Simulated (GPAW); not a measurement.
# Se/Na(100) in an electric field

Wanted: the out-of-plane polarisability of Se/Na(100).

Calculated with GPAW 26.7.0; GPAW, PAW setups; slab in vacuum.

Most raw output is cut from this account.

## Step 1: Starting point

The cell holds 6 atoms: 5 Na and 1 Se. Its edges and angles: a = 4.230 Å, b = 4.230 Å, c = 27.463 Å, α = 90.0°, β = 90.0°, γ = 90.0°. Vacuum lies along c.

## Step 2: Relaxation

The atoms are relaxed first, since the surface dipole, and with it the work function, follows the positions of the outer layers. The lowest 3 atoms are held at bulk positions and keep their forces.

Contents of run.py:

```python
import json
import numpy as np
from ase import Atoms
from ase.constraints import FixAtoms
from ase.optimize import BFGS
from gpaw import GPAW, PW

slab = Atoms(
    ['Na', 'Na', 'Na', 'Na', 'Na', 'Se'],
    positions=[
        [0.00000, 0.00000, 8.00000],
        [2.11500, 2.11500, 10.11500],
        [0.00000, 0.00000, 12.23000],
        [2.11500, 2.11500, 14.34500],
        [0.00000, 0.00000, 16.46000],
        [0.00000, 0.00000, 19.46300]],
    cell=[[4.23, 0.0, 0.0], [0.0, 4.23, 0.0], [0.0, 0.0, 27.463]],
    pbc=[True, True, False])

slab.calc = GPAW(mode=PW(400), xc='PBE', kpts={'size': (8, 8, 1), 'gamma': True},
                 occupations={'name': 'fermi-dirac', 'width': 0.1}, nbands='140%',
                 convergence={'density': 0.0001}, maxiter=200,
                 poissonsolver={'dipolelayer': 'xy'},
                 symmetry={'tolerance': 1e-3, 'extra_ids': [1, 1, 1, 0, 0, 0]}, txt='slab.txt')
result = {}
slab.set_constraint(FixAtoms([0, 1, 2]))
path = []
opt = BFGS(slab, maxstep=0.2)
opt.attach(lambda: path.append((slab.get_potential_energy(), slab.positions.tolist(), slab.get_forces().tolist())))
result['relaxed'] = bool(opt.run(fmax=0.05, steps=30))
result['path'] = path
energy = slab.get_potential_energy()
fermi = slab.calc.get_fermi_level()
v = slab.calc.get_electrostatic_potential().mean((0, 1)) - fermi
n = slab.calc.get_pseudo_density().mean((0, 1))
L = slab.cell[2, 2]
z = np.arange(len(v)) * L / len(v)
low, high = slab.positions[:, 2].min(), slab.positions[:, 2].max()
below, above = np.interp([low - 5.8, high + 5.8], z, v)
slopes = [np.interp(x, z, np.gradient(v, z)) for x in (low - 5.8, high + 5.8)]
eps = np.array([[slab.calc.get_eigenvalues(k, s) for k in range(len(slab.calc.get_ibz_k_points()))]
                for s in range(slab.calc.get_number_of_spins())]) - fermi
top, bottom = eps[eps < 0].max(), eps[eps > 0].min()
dipole = slab.get_dipole_moment()[2]
print(f'energy {energy:.4f} eV, Fermi level {fermi:.4f} eV, dipole {dipole:.5f} e A')
print(f'potential 5.8 A off the faces, from the Fermi level: lower {below:.4f} eV, upper {above:.4f} eV')
print(f'slope of the potential there: lower {slopes[0]:.5f}, upper {slopes[1]:.5f} eV/A')
print(f'nearest levels on the mesh: {top:.4f} and {bottom:.4f} eV')
print('magnetic moment', round(slab.get_magnetic_moment(), 3))
result.update(energy=energy, fermi=fermi, dipole=dipole, below=below, above=above, slopes=slopes, edges=[top, bottom],
              z=z.tolist(), v=v.tolist(), n=n.tolist(), positions=slab.positions.tolist(),
              forces=slab.get_forces(apply_constraint=False).tolist(), moments=slab.get_magnetic_moments().tolist())
json.dump(result, open('result.json', 'w'))
```

On the command line:

```bash
> OMP_NUM_THREADS=1 OPENBLAS_NUM_THREADS=1 python run.py
```

Elapsed: 4.2 min, on 1 thread of Intel Xeon Platinum 8488C (Sapphire Rapids), shared host; peak memory 0.32 GiB.

The steps of the relaxation:

```
step  energy less that of the first step (eV)  largest force (eV/Å)
   1                                   0.0000                0.7514
   2                                  -0.0142                0.7312
   3                                  -0.1495                0.2286
   4                                  -0.1523                0.1431
   5                                  -0.1547                0.0441
```

The atoms that moved most (Å):

```
atom     dx     dy      dz  length
 Na5  0.000  0.000   0.182   0.182
 Se6  0.000  0.000  -0.160   0.160
 Na4  0.000  0.000  -0.026   0.026
```

Final coordinates:

```
Na Se
1.0
     4.23000    0.00000    0.00000
     0.00000    4.23000    0.00000
     0.00000    0.00000   27.46300
Na Se
5 1
Direct
  0.00000 0.00000 0.29130
  0.50000 0.50000 0.36831
  0.00000 0.00000 0.44533
  0.50000 0.50000 0.52141
  0.00000 0.00000 0.60598
  0.00000 0.00000 0.70286
```

Numbers from this step:

```yaml
dipole_along_the_normal: -0.3981 e·Å
levels_nearest_the_fermi_level_on_the_mesh: -0.03606, 0.02286 eV from the Fermi level
upper_work_function: 6.740 eV
lower_work_function: 2.707 eV
```

The electrostatic potential energy of an electron (without an applied field's), less the Fermi level, planar mean oscillates, so the rows of the table below give means over windows of 1 Å about each position, cut where the curve ends. Its maxima inside the range that stand out by 2 % of the span (Å: eV): 9.1: 0.800, 11.2: 0.819, 13.3: 0.770, 15.4: 0.955, 18.1: 4.44, 26.9: 6.74. Its minima: 8.0: -1.77, 10.1: -1.62, 12.2: -1.66, 14.3: -1.59, 16.6: -1.40, 19.3: -7.19.

Electrostatic potential energy of an electron (without an applied field's), less the Fermi level, planar mean against z; means over each step:

```
z (Å)  electrostatic potential energy of an electron (without an applied field's), less the Fermi level, planar mean (eV)
    0                                                                                                                3.46
    1                                                                                                                2.71
    2                                                                                                                2.71
    3                                                                                                                2.71
    4                                                                                                                2.70
    5                                                                                                                2.65
    6                                                                                                                2.39
    7                                                                                                                1.20
    8                                                                                                               -1.17
    9                                                                                                               0.500
   10                                                                                                              -0.997
   11                                                                                                               0.447
   12                                                                                                              -0.884
   13                                                                                                               0.240
   14                                                                                                              -0.706
   15                                                                                                               0.182
   16                                                                                                              0.0203
   17                                                                                                               0.321
   18                                                                                                                3.95
   19                                                                                                               -2.73
   20                                                                                                                2.01
   21                                                                                                                6.46
   22                                                                                                                6.73
   23                                                                                                                6.74
   24                                                                                                                6.74
   25                                                                                                                6.74
   26                                                                                                                6.74
   27                                                                                                                6.51
```

The pseudo valence density, planar mean oscillates, so the rows of the table below give means over windows of 2.15 Å about each position, cut where the curve ends. Its maxima inside the range that stand out by 2 % of the span (Å: e/Å³): 7.9: 0.478, 10.1: 0.491, 12.2: 0.494, 14.4: 0.484, 16.7: 0.453, 18.9: 0.201, 19.7: 0.198. Its minima: 9.0: 0.0355, 11.2: 0.0342, 13.3: 0.0349, 15.4: 0.0269, 17.6: 0.0315, 19.3: 0.0950.

Table of pseudo valence density, planar mean by z; means over each step:

z (Å), pseudo valence density, planar mean (e/Å³) and a bar:
```
     1.07      0.000 
     3.22      0.000 
     5.37      0.002 
     7.52      0.168 ###########################
     9.67      0.184 ##############################
    11.82      0.183 ##############################
    13.97      0.183 ##############################
    16.12      0.169 ############################
    18.27      0.099 ################
    20.42      0.076 ############
    22.57      0.000 
    24.72      0.000
```

The relaxation lowered the energy of the cell by 0.155 eV (energies extrapolated to zero smearing; the optimiser's log prints free energies). The largest force left on a free atom is 0.044 eV/Å.

## Step 3: Plane waves, PBE

With the geometry fixed, the planar mean of the potential gives the vacuum level on each side.

Changes to run.py since step 2:

```diff
@@ -3,4 +3,2 @@
 from ase import Atoms
-from ase.constraints import FixAtoms
-from ase.optimize import BFGS
 from gpaw import GPAW, PW
@@ -13,5 +11,5 @@
         [0.00000, 0.00000, 12.23000],
-        [2.11500, 2.11500, 14.34500],
-        [0.00000, 0.00000, 16.46000],
-        [0.00000, 0.00000, 19.46300]],
+        [2.11500, 2.11500, 14.31947],
+        [-0.00000, 0.00000, 16.64210],
+        [-0.00000, -0.00000, 19.30270]],
     cell=[[4.23, 0.0, 0.0], [0.0, 4.23, 0.0], [0.0, 0.0, 27.463]],
@@ -21,12 +19,6 @@
                  occupations={'name': 'fermi-dirac', 'width': 0.1}, nbands='140%',
-                 convergence={'density': 0.0001}, maxiter=200,
+                 convergence={'density': 1e-05}, maxiter=200,
                  poissonsolver={'dipolelayer': 'xy'},
-                 symmetry={'tolerance': 1e-3, 'extra_ids': [1, 1, 1, 0, 0, 0]}, txt='slab.txt')
+                 symmetry={'tolerance': 1e-3}, txt='slab.txt')
 result = {}
-slab.set_constraint(FixAtoms([0, 1, 2]))
-path = []
-opt = BFGS(slab, maxstep=0.2)
-opt.attach(lambda: path.append((slab.get_potential_energy(), slab.positions.tolist(), slab.get_forces().tolist())))
-result['relaxed'] = bool(opt.run(fmax=0.05, steps=30))
-result['path'] = path
 energy = slab.get_potential_energy()
```

Wall time 81 s (1 thread); peak memory 0.31 GiB.

This step gave:

```
dipole along the normal                    : -0.3987 e·Å
levels nearest the Fermi level on the mesh : -0.03614, 0.02200 eV from the Fermi level
```

The electrostatic potential energy of an electron (without an applied field's), less the Fermi level, planar mean oscillates, so the rows of the table below give means over windows of 1 Å about each position, cut where the curve ends. Its maxima inside the range that stand out by 2 % of the span (Å: eV): 9.1: 0.800, 11.2: 0.819, 13.3: 0.770, 15.4: 0.955, 18.1: 4.44, 25.4: 6.74. Its minima: 8.0: -1.77, 10.1: -1.62, 12.2: -1.66, 14.3: -1.59, 16.6: -1.40, 19.3: -7.19.

Electrostatic potential energy of an electron (without an applied field's), less the Fermi level, planar mean against z; means over each step:

```
z (Å)  electrostatic potential energy of an electron (without an applied field's), less the Fermi level, planar mean (eV)
    0                                                                                                                3.46
    1                                                                                                                2.71
    2                                                                                                                2.71
    3                                                                                                                2.71
    4                                                                                                                2.70
    5                                                                                                                2.65
    6                                                                                                                2.39
    7                                                                                                                1.20
    8                                                                                                               -1.17
    9                                                                                                               0.500
   10                                                                                                              -0.997
   11                                                                                                               0.447
   12                                                                                                              -0.884
   13                                                                                                               0.240
   14                                                                                                              -0.706
   15                                                                                                               0.182
   16                                                                                                              0.0201
   17                                                                                                               0.321
   18                                                                                                                3.95
   19                                                                                                               -2.73
   20                                                                                                                2.01
   21                                                                                                                6.46
   22                                                                                                                6.73
   23                                                                                                                6.74
   24                                                                                                                6.74
   25                                                                                                                6.74
   26                                                                                                                6.74
   27                                                                                                                6.51
```

The pseudo valence density, planar mean oscillates, so the rows of the table below give means over windows of 2.15 Å about each position, cut where the curve ends. Its maxima inside the range that stand out by 2 % of the span (Å: e/Å³): 7.9: 0.478, 10.1: 0.491, 12.2: 0.494, 14.4: 0.484, 16.7: 0.453, 18.9: 0.201, 19.7: 0.198. Its minima: 9.0: 0.0355, 11.2: 0.0342, 13.3: 0.0349, 15.4: 0.0269, 17.6: 0.0315, 19.3: 0.0950.

Pseudo valence density, planar mean against z; means over each step:

```
z (Å)  pseudo valence density, planar mean (e/Å³)
 1.07                                      1.2e-6
 3.22                                      6.7e-5
 5.37                                     0.00236
 7.52                                       0.168
 9.67                                       0.184
11.82                                       0.183
13.97                                       0.183
16.12                                       0.169
18.27                                      0.0995
20.42                                      0.0758
22.57                                      3.7e-4
24.72                                      6.1e-7
```

The potential is flat to 5.3e-4 eV/Å where it is read, so the vacuum is wide enough.

## Step 4: In a field

A uniform field along the normal polarises the slab; the atoms stay fixed, so this is the electronic response alone.

Changes to run.py since step 3:

```diff
@@ -4,2 +4,3 @@
 from gpaw import GPAW, PW
+from gpaw.external import ConstantElectricField
 
@@ -21,2 +22,3 @@
                  poissonsolver={'dipolelayer': 'xy'},
+                 external=ConstantElectricField(-0.2, [0, 0, 1]),
                  symmetry={'tolerance': 1e-3}, txt='slab.txt')
```

The job ended after 2.6 min (1 thread; peak memory 0.46 GiB).

This step gave:

```
dipole along the normal                                         : -0.6815 e·Å
levels nearest the Fermi level on the mesh                      : -0.03491, 0.01735 eV from the Fermi level
potential below the slab, the applied field's own ramp left out : 1.158 eV from the Fermi level
potential above the slab, the applied field's own ramp left out : 8.050 eV from the Fermi level
```

The electrostatic potential energy of an electron (without an applied field's), less the Fermi level, planar mean oscillates, so the rows of the table below give means over windows of 1 Å about each position, cut where the curve ends. Its maxima inside the range that stand out by 2 % of the span (Å: eV): 9.1: -0.116, 11.2: 0.303, 13.3: 0.686, 15.4: 1.30, 18.1: 5.31, 25.0: 8.05. Its minima: 7.9: -2.92, 10.1: -2.35, 12.2: -1.96, 14.3: -1.48, 16.5: -0.831, 19.3: -6.08.

The electrostatic potential energy of an electron (without an applied field's), less the Fermi level, planar mean by z; means over each step:

```
z (Å)  electrostatic potential energy of an electron (without an applied field's), less the Fermi level, planar mean (eV)
    0                                                                                                                2.45
    1                                                                                                                1.16
    2                                                                                                                1.16
    3                                                                                                                1.16
    4                                                                                                                1.15
    5                                                                                                                1.12
    6                                                                                                               0.906
    7                                                                                                              -0.161
    8                                                                                                               -2.33
    9                                                                                                              -0.441
   10                                                                                                               -1.74
   11                                                                                                              -0.100
   12                                                                                                               -1.23
   13                                                                                                              0.0961
   14                                                                                                              -0.651
   15                                                                                                               0.437
   16                                                                                                               0.473
   17                                                                                                               0.969
   18                                                                                                                4.80
   19                                                                                                               -1.68
   20                                                                                                                3.22
   21                                                                                                                7.75
   22                                                                                                                8.03
   23                                                                                                                8.05
   24                                                                                                                8.05
   25                                                                                                                8.05
   26                                                                                                                8.05
   27                                                                                                                7.66
```

The dipole is now -0.682 e Å, against -0.40 in the run without a field.

(Continued in part 2 of 2.)

[Logs are printed without paths, hosts, clocks, repeated set-up lines and the standing remarks that a program may print on its own settings, such as how far it seeks lower states.]

[Hosts, paths, dates, database ids (printed as entryN), source tags and the programs' standing remarks are cut or masked in the printed files.]
